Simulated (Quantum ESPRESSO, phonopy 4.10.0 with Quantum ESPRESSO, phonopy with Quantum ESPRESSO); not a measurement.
# C, 1 layer: phonons by finite displacements

How does C, 1 layer vibrate?

Program: Quantum ESPRESSO 7.5. Level of theory: DFT LDA, plane waves, GBRV ultrasoft pseudopotentials (first level). Results are calculated unless marked as measured.

## (1) The structure

The cell holds 2 atoms: 2 C. Cell: a = 2.460 Å, b = 2.460 Å, c = 15.000 Å, α = 90.0°, β = 90.0°, γ = 120.0°. Vacuum lies along c.

## (2) The level's own cell, Quantum ESPRESSO LDA

A level has its own equilibrium cell, which is sought here; levels that aren't relaxed below take the first one's cell. Plane waves with GBRV ultrasoft potentials: the basis doesn't move with the atoms and converges with the cutoff.

The input, relax.py:

```python
import os
import numpy as np
from ase.io import read, write
from ase.calculators.espresso import Espresso, EspressoProfile
from ase.constraints import FixSymmetry
from ase.optimize import BFGS
from ase.filters import FrechetCellFilter

def calculator(label):
    return Espresso(profile=EspressoProfile(command='mpirun -n 4 pw.x -nk 4', pseudo_dir=os.path.abspath('pseudo')), directory=label,
                    pseudopotentials={'C': 'C.upf'}, kpts=(15, 15, 1),
                    input_data=dict(ecutwfc=61.0, ecutrho=366.0, occupations='smearing', smearing='fd', degauss=0.00735, conv_thr=1e-10,
                                    mixing_beta=0.7, electron_maxstep=200, tprnfor=True, tstress=True))

atoms = read('POSCAR')
atoms.set_constraint(FixSymmetry(atoms, symprec=1e-3))
atoms.calc = calculator('relax')
opt = BFGS(FrechetCellFilter(atoms, mask=[1, 1, 0, 0, 0, 1]), trajectory='relax.traj')
if not opt.run(fmax=0.002, steps=80):
    raise RuntimeError('relaxation not converged')
print('cell', atoms.cell.cellpar().round(4), 'volume per atom', round(atoms.get_volume() / len(atoms), 4))
```

The input, POSCAR:

```
C 
 1.0000000000000000
     1.2300000000000000   -2.1304224933097191    0.0000000000000000
     1.2300000000000000    2.1304224933097191    0.0000000000000000
     0.0000000000000000    0.0000000000000000   15.0000000000000000
 C  
   2
Direct
 -0.0000000000000000  0.0000000000000000  0.5000000000000000
  0.3333333333333333  0.6666666666666666  0.5000000000000000
```

Started as:

```
python relax.py
```

What it wrote:

```text
[clock times left out]
Step          Energy          fmax
BFGS:    0     -313.647974        0.444982
BFGS:    1     -313.652199        0.229042
BFGS:    2     -313.653658        0.003491
BFGS:    3     -313.653659        0.000036
cell [  2.4441   2.4441  15.      90.      90.     120.    ] volume per atom 38.7987
```

Elapsed: 17 s, on 4 MPI ranks of Arm Neoverse V1, shared host.

Step by step:

```
step  energy less that of the first step (eV)  volume (Å³)
   1                                   0.0000        78.61
   2                                  -0.0042        78.11
   3                                  -0.0057        77.59
   4                                  -0.0057        77.60
```

```
cell as run  before  after  change
      a (Å)   2.460  2.444  -0.6 %
      b (Å)   2.460  2.444  -0.6 %
```

The relaxed structure:

```cif
data_structure
_symmetry_space_group_name_H-M 'P 1'
_symmetry_Int_Tables_number 1
_cell_length_a 2.4441
_cell_length_b 2.4441
_cell_length_c 15.0000
_cell_angle_alpha 90.000
_cell_angle_beta 90.000
_cell_angle_gamma 120.000
_cell_volume 77.60
loop_
_atom_site_label
_atom_site_type_symbol
_atom_site_fract_x
_atom_site_fract_y
_atom_site_fract_z
_atom_site_occupancy
C1 C 0.00000 0.00000 0.50000 1
C2 C 0.33333 0.66667 0.50000 1
```

Worked out from the results:

```
area per atom : 2.587 Å²
```

The cutoff is raised for this step, since the stress converges more slowly than the forces and a low one would shrink the cell.

## (3) Displaced cells, Quantum ESPRESSO LDA (own cell)

Moving one atom of a 3×3×1 supercell by 0.02 Å and reading all forces gives a row of force constants; symmetry keeps the number of cells small. In this tall cell the chosen directions point almost along c, so the in-plane shifts are only some thousandths of an Å and the in-plane and shear modes carry more noise.

The input, forces.py:

```python
import os
import numpy as np
from ase.io import read, write
from ase.calculators.espresso import Espresso, EspressoProfile
from glob import glob

def calculator(label):
    return Espresso(profile=EspressoProfile(command='mpirun -n 4 pw.x -nk 4', pseudo_dir=os.path.abspath('pseudo')), directory=label,
                    pseudopotentials={'C': 'C.upf'}, kpts=(4, 4, 1),
                    input_data=dict(ecutwfc=45.0, ecutrho=270.0, occupations='smearing', smearing='fd', degauss=0.00735, conv_thr=1e-10,
                                    mixing_beta=0.7, electron_maxstep=200, tprnfor=True, tstress=False))

forces = []
for name in sorted(glob('POSCAR-*')):
    atoms = read(name, format='vasp')
    atoms.calc = calculator(name.replace('POSCAR', 'disp'))
    forces.append(atoms.get_forces())
    print(name, 'energy', round(atoms.get_potential_energy(), 6), 'eV  largest force', round(float(abs(forces[-1]).max()), 5), 'eV/A', flush=True)
np.save('forces.npy', np.array(forces))
```

The input, POSCAR:

```
C 
 1.0000000000000000
     1.2220319963987742   -2.1166215062375047    0.0000000000000000
     1.2220319963987742    2.1166215062375047    0.0000000000000000
     0.0000000000000000    0.0000000000000000   15.0000000000000000
 C  
   2
Direct
 -0.0000000000000000 -0.0000000000000000  0.5000000000000000
  0.3333333333333333  0.6666666666666666  0.5000000000000000
```

The input, displace.py:

```python
import phonopy
from phonopy.interface.calculator import read_crystal_structure, write_supercells_with_displacements

cell, info = read_crystal_structure('POSCAR', interface_mode='vasp')
ph = phonopy.Phonopy(cell, supercell_matrix=[3, 3, 1], primitive_matrix='P')
ph.generate_displacements(distance=0.02)
write_supercells_with_displacements('vasp', ph.supercell, ph.supercells_with_displacements)
ph.save('phonopy_disp.yaml')
print(len(ph.supercells_with_displacements), 'displaced supercells of', len(ph.supercell), 'atoms')
```

Started as:

```
python displace.py
python forces.py
```

What it wrote:

```text
POSCAR-001 energy -2822.822939 eV  largest force 0.48785 eV/A
```

Elapsed: 84 s, on 4 MPI ranks.

The largest force component is 0.49 eV/Å. The forces are taken at 45 Ry, well under the cutoff of the relaxation, so they carry a larger basis error.

## (4) Force constants by phonopy, Quantum ESPRESSO LDA (own cell)

Forces over shifts give the constants, symmetry fills in the rest, and the drift of the forces is removed so that the acoustic modes vanish at Γ. Only wavevectors that fit the supercell are exact.

The input, phonons.py:

```python
import numpy as np
import phonopy

ph = phonopy.load('phonopy_disp.yaml', produce_fc=False, is_nac=False)
f = np.load('forces.npy')
ph.forces = f - f.mean(axis=1, keepdims=True)
ph.produce_force_constants()
ph.symmetrize_force_constants()
ph.run_mesh([3, 3, 1], is_gamma_center=True)
for q, w, x in zip(ph.mesh.qpoints, ph.mesh.weights, ph.mesh.frequencies):
    print('q', np.round(q, 4), 'weight', w, 'THz', np.round(x, 3))
ph.run_mesh([15, 15, 1], is_gamma_center=True)
ph.run_thermal_properties(temperatures=[100, 300], cutoff_frequency=0.05)
for t, F, S, C in zip(*ph.thermal_properties.thermal_properties):
    print(f'T {t:.0f} K  F {F:.3f} kJ/mol  S {S:.3f} J/K/mol  Cv {C:.3f} J/K/mol')
```

Started as:

```
python phonons.py
```

What it wrote:

```text
q [0. 0. 0.] weight 1 THz [-0.     0.     0.    26.962 46.014 46.014]
q [0.3333 0.     0.    ] weight 6 THz [ 8.133 16.697 23.458 30.575 44.077 46.984]
q [0.3333 0.3333 0.    ] weight 2 THz [16.118 16.118 30.07  37.14  37.14  38.239]
T 100 K  F 33.172 kJ/mol  S 2.188 J/K/mol  Cv 3.285 J/K/mol
T 300 K  F 31.871 kJ/mol  S 11.578 J/K/mol  Cv 16.684 J/K/mol
```

Worked out from the results:

* share of modes beyond 3i cm⁻¹ on the dense interpolated mesh: 0.0068
* lowest frequency on the path: -24.04 cm⁻¹
* highest optical zone-centre mode (no LO-TO term): 1535 cm⁻¹
* lowest optical zone-centre mode: 899.4 cm⁻¹
* lowest mode on the q mesh (acoustic ones at the zone centre apart): 271.3 cm⁻¹

No LO-TO term; unit eigenvectors of the mass-weighted matrix. Modes at Γ:

```
mode  frequency (cm⁻¹)
   1               0.0
   2               0.0
   3               0.0
   4             899.4
   5            1534.8
   6            1534.8
```

Displacements in mode 4 (899.4 cm⁻¹), the largest set to 1:
```
C1   0.00  0.00 -1.00
C2   0.00  0.00  1.00
```

Displacements in mode 6 (1534.8 cm⁻¹), the largest set to 1:
```
C1  -1.00 -0.26  0.00
C2   1.00  0.26  0.00
```

Frequencies (cm⁻¹) at each irreducible wavevector; negative means imaginary. Frequencies by wavevector:

```
  q (fractions)  star  mode 1  mode 2  mode 3  mode 4  mode 5  mode 6
          0 0 0     1       0       0       0   899.4    1535    1535
     0.3333 0 0     6   271.3     557   782.5    1020    1470    1567
0.3333 0.3333 0     2   537.6   537.6    1003    1239    1239    1276
```

Phonopy, no LO-TO term. Phonon branches along the path, in cm⁻¹:

```
  point  branch 1  branch 2  branch 3  branch 4  branch 5  branch 6
      Γ         0         0         0       899      1535      1535
halfway       153       455       803       843      1514      1593
      M       464       645       655      1352      1384      1396
halfway       469       621       798      1302      1318      1357
      K       538       538      1003      1239      1239      1276
halfway       197       577       818       854      1490      1585
      Γ         0         0         0       899      1535      1535
```

The phonon branches as a text plot (rows in cm⁻¹):

```
   1559 |****************                         ***************
   1492 |         ****** **                     **  ****
   1424 |               ********              ******
   1357 |                    *********      ****
   1290 |                  **     ************
   1222 |                **           ******
   1155 |                                   **
   1088 |               *                     **
   1020 |             **                **      **
    953 |                             **  **      **
    886 |*********  **               *      **      **  *********
    818 |         ****             **         **    ****
    751 |             ***        **             ****  **
    683 |        *       ********             **  **
    616 |               ***************     **          **
    549 |      **     **               *****        **
    481 |         ****       ***********  **          **  **
    414 |    **  *       ****               ****        **
    347 |      **       *                       **          **
    279 |   ***       **                          **      **
    212 |           **                              **      **
    144 | ***     **                                  **      **
     77 | **   ***                                      **    **
     10 |******                                           *******
         Γ                   M           K                      Γ
```

The thermal lines of the log leave the imaginary modes out and are not taken as results.

The lowest mode on the 3×3×1 mesh, acoustic ones at Γ apart, lies at 271 cm⁻¹. Between the solved points the interpolation dips to 24i cm⁻¹, which a larger supercell would have to confirm.

## (5) The level's own cell, Quantum ESPRESSO PBEsol

A level has its own equilibrium cell, which is sought here; levels that aren't relaxed below take the first one's cell. Plane waves with GBRV ultrasoft potentials: the basis doesn't move with the atoms and converges with the cutoff.

The potential files change with the level, under the same file names as before.

This step: DFT PBEsol, plane waves, GBRV ultrasoft pseudopotentials (Quantum ESPRESSO 7.5).

relax.py is that of step 2.

POSCAR is that of step 3.

Started as:

```
python relax.py
```

What it wrote:

```text
[clock times left out]
Step          Energy          fmax
BFGS:    0     -312.251616        0.432111
BFGS:    1     -312.255657        0.215135
BFGS:    2     -312.257034        0.002993
BFGS:    3     -312.257036        0.000036
cell [  2.4592   2.4592  15.      90.      90.     120.    ] volume per atom 39.282
```

Elapsed: 19 s, on 4 MPI ranks; 74 s of CPU time.

The steps of the relaxation:

```
step  energy less that of the first step (eV)  volume (Å³)
   1                                   0.0000        77.60
   2                                  -0.0040        78.08
   3                                  -0.0054        78.56
   4                                  -0.0054        78.56
```

```
cell as run  before  after  change
      a (Å)   2.444  2.459  +0.6 %
      b (Å)   2.444  2.459  +0.6 %
```

The relaxed structure:

```
CELL_PARAMETERS angstrom
1.22962 -2.12976 0.00000
1.22962 2.12976 0.00000
0.00000 0.00000 15.00000
ATOMIC_POSITIONS crystal
C 0.00000 0.00000 0.50000
C 0.33333 0.66667 0.50000
```

Worked out from the results:

```yaml
area_per_atom: 2.619 Å²
```

The cutoff is raised for this step, since the stress converges more slowly than the forces and a low one would shrink the cell.

## (6) Forces on displaced supercells, Quantum ESPRESSO PBEsol (own cell)

In this tall cell the chosen directions point almost along c, so the in-plane shifts are only some thousandths of an Å and the in-plane and shear modes carry more noise.

forces.py is that of step 3.

The input, POSCAR:

```
C 
 1.0000000000000000
     1.2296198093551871   -2.1297639837963409    0.0000000000000000
     1.2296198093551871    2.1297639837963409    0.0000000000000000
     0.0000000000000000    0.0000000000000000   15.0000000000000000
 C  
   2
Direct
 -0.0000000000000000 -0.0000000000000000  0.5000000000000000
  0.3333333333333333  0.6666666666666666  0.5000000000000000
```

displace.py is that of step 3.

Started as:

```
python displace.py
python forces.py
```

What it wrote:

```text
POSCAR-001 energy -2810.256394 eV  largest force 0.47888 eV/A
```

It took 88 s on 4 MPI ranks.

The largest force component is 0.48 eV/Å. The forces are taken at 45 Ry, well under the cutoff of the relaxation, so they carry a larger basis error.

## (7) From forces to phonons, Quantum ESPRESSO PBEsol (own cell)

phonons.py is that of step 4.

Started as:

```
python phonons.py
```

What it wrote:

```text
q [0. 0. 0.] weight 1 THz [-0.    -0.     0.    26.335 45.474 45.474]
q [0.3333 0.     0.    ] weight 6 THz [ 8.055 16.49  23.038 30.244 43.554 46.444]
q [0.3333 0.3333 0.    ] weight 2 THz [15.907 15.907 29.679 36.705 36.705 37.752]
T 100 K  F 32.758 kJ/mol  S 2.184 J/K/mol  Cv 3.338 J/K/mol
T 300 K  F 31.442 kJ/mol  S 11.744 J/K/mol  Cv 16.956 J/K/mol
```

Worked out from the results:

```
lowest frequency on the path                                       : -23.06 cm⁻¹
highest optical zone-centre mode (no LO-TO term)                   : 1517 cm⁻¹
lowest optical zone-centre mode                                    : 878.5 cm⁻¹
lowest mode on the q mesh (acoustic ones at the zone centre apart) : 268.7 cm⁻¹
```

No LO-TO term; unit eigenvectors of the mass-weighted matrix. Modes at Γ:

```
mode  frequency (cm⁻¹)
   1               0.0
   2               0.0
   3               0.0
   4             878.5
   5            1516.8
   6            1516.8
```

Frequencies (cm⁻¹) at each irreducible wavevector; negative means imaginary. Frequencies by wavevector:

```
  q (fractions)  star  mode 1  mode 2  mode 3  mode 4  mode 5  mode 6
          0 0 0     1       0       0       0   878.5    1517    1517
     0.3333 0 0     6   268.7     550   768.5    1009    1453    1549
0.3333 0.3333 0     2   530.6   530.6     990    1224    1224    1259
```

Phonopy, no LO-TO term. Phonon branches along the path, in cm⁻¹:

```
  point  branch 1  branch 2  branch 3  branch 4  branch 5  branch 6
      Γ         0         0         0       878      1517      1517
halfway       152       450       795       826      1496      1574
      M       459       634       646      1337      1369      1380
halfway       464       612       787      1286      1303      1340
      K       531       531       990      1224      1224      1259
halfway       195       570       803       845      1472      1566
      Γ         0         0         0       878      1517      1517
```

The phonon branches as a text plot (rows in cm⁻¹):

```
   1541 |****************                         ***************
   1475 |         ****** **                     **  ****
   1408 |               ********              ******
   1342 |                    *********      ****
   1275 |                  **     ************
   1208 |                **           ******
   1142 |                                   **
   1075 |               *                     **
   1009 |             **                **      **
    942 |                             **  **      **
    876 |*********  **               *      **      **  *********
    809 |         ****             **         **    ****
    742 |             ***        **             ****  **
    676 |        *       ********             **  **
    609 |               ***************     **          **
    543 |      **     **               *****        **
    476 |         ****       ***********  **          **  **
    410 |    **  *       ****               ****        **
    343 |      **       *                       **          **
    276 |   ***       **                          **      **
    210 |           **                              **      **
    143 | ***     **                                  **      **
     77 | **   ***                                      **    **
     10 |******                                           *******
         Γ                   M           K                      Γ
```

The thermal lines of the log leave the imaginary modes out and are not taken as results.

The highest optical mode at Γ goes from 1535 cm⁻¹ in the first level to 1517 cm⁻¹, in a cell 1.2 % larger, which alone would push it that way. Between the solved points the interpolation dips to 23i cm⁻¹, which a larger supercell would have to confirm.

(Part 1 of 2 ends here.)

[Host names and launcher messages were left out of these logs when they were recorded.]

[Logs are printed without paths, hosts, clocks, repeated set-up lines and the standing remarks that a program may print on its own settings, such as how far it seeks lower states.]

[Hosts, paths, dates, database ids (printed as entryN), source tags and the programs' standing remarks are cut or masked in the printed files.]
